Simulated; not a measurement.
# Effective band structure of Be10PdCo (Co on 50 % of the Pd sites, one arrangement), part 3 of 3

Aim: the bands of Be10PdCo (Co on 50 % of the Pd sites, one arrangement) unfolded onto the small cell's zone, to see what the second element does to them. Spin–orbit coupling is left out of the bands unless a step names it.

DFT, PBEsol, plane-wave PAW, default files, scalar-relativistic.

So far. Step 3 (Effective bands): The largest force component on a free atom is 0.011 eV/Å, so the atoms are at rest for these settings too. The starting moments died away, so the state found is non-magnetic. At the Fermi level the DOS is 4.94 states/eV a cell.

The structure was built from a prototype and need not be the compound's stable phase.

**4. Before relaxation (continued)**

This run's widths, added to any smearing of the DOS itself: Gaussian 0.2 eV, Lorentzian 0.05 eV plus 0.03 an eV of depth. Intensity against binding energy, zero at the Fermi level; values in % of the maximum within 13 eV:

| binding energy (eV) | 21.2 eV | 40.8 eV | 1486.7 eV | 8047.8 eV |
| --- | --- | --- | --- | --- |
| -1.0 | 0.659 | 0.683 | 0.591 | 0.453 |
| -0.5 | 1.10 | 1.16 | 0.977 | 0.686 |
| 0.0 | 12.6 | 12.6 | 9.83 | 5.71 |
| 0.5 | 44.2 | 51.7 | 40.5 | 19.7 |
| 1.0 | 54.2 | 68.4 | 54.0 | 25.0 |
| 1.5 | 41.3 | 46.9 | 38.8 | 25.4 |
| 2.0 | 39.1 | 39.5 | 34.5 | 28.5 |
| 2.5 | 46.4 | 42.8 | 38.4 | 35.3 |
| 3.0 | 53.8 | 47.9 | 43.8 | 42.2 |
| 3.5 | 65.7 | 61.5 | 58.5 | 56.3 |
| 4.0 | 92.7 | 92.2 | 91.5 | 90.4 |
| 4.5 | 87.1 | 87.0 | 87.4 | 89.7 |
| 5.0 | 91.2 | 90.3 | 89.5 | 87.4 |
| 5.5 | 64.4 | 60.3 | 57.8 | 55.2 |
| 6.0 | 53.5 | 46.7 | 43.2 | 42.0 |
| 6.5 | 32.0 | 24.8 | 21.6 | 22.9 |
| 7.0 | 22.2 | 15.3 | 12.6 | 15.5 |
| 7.5 | 16.2 | 9.95 | 7.78 | 11.9 |
| 8.0 | 11.3 | 6.26 | 4.58 | 8.48 |
| 8.5 | 9.41 | 4.70 | 3.10 | 6.43 |
| 9.0 | 7.02 | 3.32 | 2.03 | 4.60 |
| 9.5 | 5.04 | 2.34 | 1.39 | 3.25 |
| 10.0 | 2.49 | 1.23 | 0.790 | 1.70 |
| 10.5 | 0.842 | 0.522 | 0.404 | 0.614 |
| 11.0 | 0.516 | 0.359 | 0.298 | 0.391 |
| 11.5 | - | 0.282 | 0.241 | 0.296 |

Spectra as before, but with a recipe of its own (widths, and in some runs the light), which changes peak heights and what is resolved: Gaussian 0.2 eV, Lorentzian 0.05 eV plus 0.03 times the binding energy, unpolarised light, analyser at 54.7°, Fermi edge at 300 K; some photon energies differ too.

Levels are drawn here with a half width of 0.1 eV, so heights of A(k,E) don't compare between steps with other widths.

The two runs compared:

| quantity | this run | base run | difference |
| --- | --- | --- | --- |
| DOS at the Fermi level (states/eV/cell) | 5.1767 | 4.944 | 0.233 |

The starting moments have collapsed: the run ends non-magnetic.

**5. Another try**

In this try the input is made faulty on purpose, to show what that does.

This step: DFT, PBEsol, plane-wave PAW, default files, scalar-relativistic; changed: scf.max_iter = 5.

input.yaml

```yaml
crystal:
  lattice:
    - [5.8458443897, 0.0, 0.0]
    - [0.0, 5.8458443897, 0.0]
    - [0.0, 0.0, 5.8458443897]
  atoms:
    - { symbol: Co, position: [0.0, 0.0, 0.0], spin: 2.0 }
    - { symbol: Co, position: [0.5, 0.5, 0.0], spin: 2.0 }
    - { symbol: Pd, position: [0.5, 0.0, 0.5] }
    - { symbol: Pd, position: [0.0, 0.5, 0.5] }
    - { symbol: Be, position: [0.3780152597, 0.3780152597, 0.3671564809] }
    - { symbol: Be, position: [0.8780152597, 0.8780152597, 0.3671564809] }
    - { symbol: Be, position: [0.8721265233, 0.3721265233, 0.881741183] }
    - { symbol: Be, position: [0.3721265233, 0.8721265233, 0.881741183] }
    - { symbol: Be, position: [0.3780152597, 0.6219847403, 0.6328435191] }
    - { symbol: Be, position: [0.8780152597, 0.1219847403, 0.6328435191] }
    - { symbol: Be, position: [0.8721265233, 0.6278734767, 0.118258817] }
    - { symbol: Be, position: [0.3721265233, 0.1278734767, 0.118258817] }
    - { symbol: Be, position: [0.6219847403, 0.6219847403, 0.3671564809] }
    - { symbol: Be, position: [0.1219847403, 0.1219847403, 0.3671564809] }
    - { symbol: Be, position: [0.1278734767, 0.6278734767, 0.881741183] }
    - { symbol: Be, position: [0.6278734767, 0.1278734767, 0.881741183] }
    - { symbol: Be, position: [0.6219847403, 0.3780152597, 0.6328435191] }
    - { symbol: Be, position: [0.1219847403, 0.8780152597, 0.6328435191] }
    - { symbol: Be, position: [0.1278734767, 0.3721265233, 0.118258817] }
    - { symbol: Be, position: [0.6278734767, 0.8721265233, 0.118258817] }
    - { symbol: Be, position: [0.75, 0.75, 0.7634999154] }
    - { symbol: Be, position: [0.25, 0.25, 0.7634999154] }
    - { symbol: Be, position: [0.25, 0.75, 0.2365000846] }
    - { symbol: Be, position: [0.75, 0.25, 0.2365000846] }
magnetization:
  spin_polarized: true
kpoints:
  mp_grid: { grid: [6, 6, 6] }
scf:
  occupations: { method: fermi_dirac, width: 0.05 }
  n_extra_bands: 25
  max_iter: 5
hamiltonian:
  xc: pbesol
  pseudopotentials: { kind: paw }
output:
  forces: true
  stress: true
  eigenstates:
    kpoints:
      - [0.0, 0.0, 0.0]
      - [0.0, 0.0, -0.25]
      - [0.0, 0.0, -0.5]
      - [0.0, 0.0, 0.25]
      - [0.125, 0.125, 0.0]
      - [0.25, 0.25, 0.0]
      # [... 11 more points ...]
      - [0.5, 0.0, 0.0]
      - [0.25, 0.0, 0.0]
    e_range: [-9.0, 4.0]
    unfold: { supercell_matrix: [[-1, 1, 1], [1, -1, 1], [1, 1, -1]] }
```

Command:

```
> dft run input.yaml --threads 8 --pin off --max-ram 12288MiB --backend cpu --events-out ev --progress --plain --runs-dir out
```

The job ended after 56 s (8 threads of Arm Neoverse N1, shared host; peak memory 1.5 GiB).

Residual by cycle:

cycle, log10 residual and a bar from the least value:
```
        1        2.8 ##############################
        2        1.2 ##############
        3        1.0 #############
        4        0.7 ##########
        5       -0.3
```

The run stopped without converging, so none of its numbers is a property of the system.

After 5 cycles the residual stands at 0.49. The cap of 5 cycles in the input ended the loop.

The program's message: “Error: did not converge after 5 iterations: dr2 = 4.89e-1 (threshold 1.00e-7), under the density mixer `msr1`, which `scf.mixing.algorithm: auto` chose by the deck's other keys (type `scf.mixing.algor …”

The fault put into the input: too few SCF iterations (scf.max_iter = 5).

**6. What came out**

| Item | Value |
| --- | --- |
| least gap of the main run, on its meshes and path | under 0.05 eV or none |
| weight of the stored levels near the edges (6 eV each way at most) held by levels of under half a state | 26 %, in 14.7 levels a point |
| strongest listed peak within 13 eV of the zero, at 1486.7 eV | 4.5 eV binding, mostly Pd 4d |
| strongest listed peak within 13 eV of the zero, at 21.2 eV | 3.6 eV binding, mostly Pd 4d |
| Co 3d centre of the filled part | -1.61 eV (8.3 states an atom) |

In words: In Be10PdCo (Co on 50 % of the Pd sites, one arrangement), 30 % of the unfolded weight of the stored levels near the edges (6 eV each way at most) lies in levels of weight 0.8 or more, which follow one band of the small cell, and 26 % in levels under 0.5 (counting the strongest levels, 40 or so a point); close or degenerate levels can share a band's weight without a visible splitting, and the cell has no clear gap on its mesh. At 21.2 eV the valence spectrum has its highest listed peaks within 10.8 eV at 1.0 eV (mixed, Co 3d leading), 3.6 eV (Pd 4d) and 4.5 eV (Pd 4d). At 1486.7 eV the valence spectrum has its highest listed peaks within 11.4 eV at 1.1 eV (Co 3d), 1.8 eV (mixed, Co 3d leading), 3.6 eV (Pd 4d) and 4.5 eV (Pd 4d). The shell named is the one with most of the intensity, cross sections included, not always the one with most states there. In the main run, from 1486.7 eV towards hard X-rays the Co 4s share grows by 22 points, as its cross section falls more slowly with photon energy than those of the shells it gains on. Spin–orbit coupling is left out, which matters for the heavy atoms here. Point labels of the unfolded spectra are those of the small cell's ideal zone; band tables of other cells use their own zones, and a strained cell shifts the points a little. One cell of 24 atoms and one direction of each star were sampled; over many such cells the split levels would merge into broadened bands.

[Logs are printed without paths, hosts, clocks, repeated set-up lines and the standing remarks that a program may print on its own settings, such as how far it seeks lower states.]

[Hosts, paths, dates, database ids (printed as entryN), source tags and the programs' standing remarks are cut or masked in the printed files.]

[Maps of the electrostatic potential energy from the program leave out the sawtooth potential of an applied field or a dipole correction, so their vacuum need not be flat; work functions include it.]
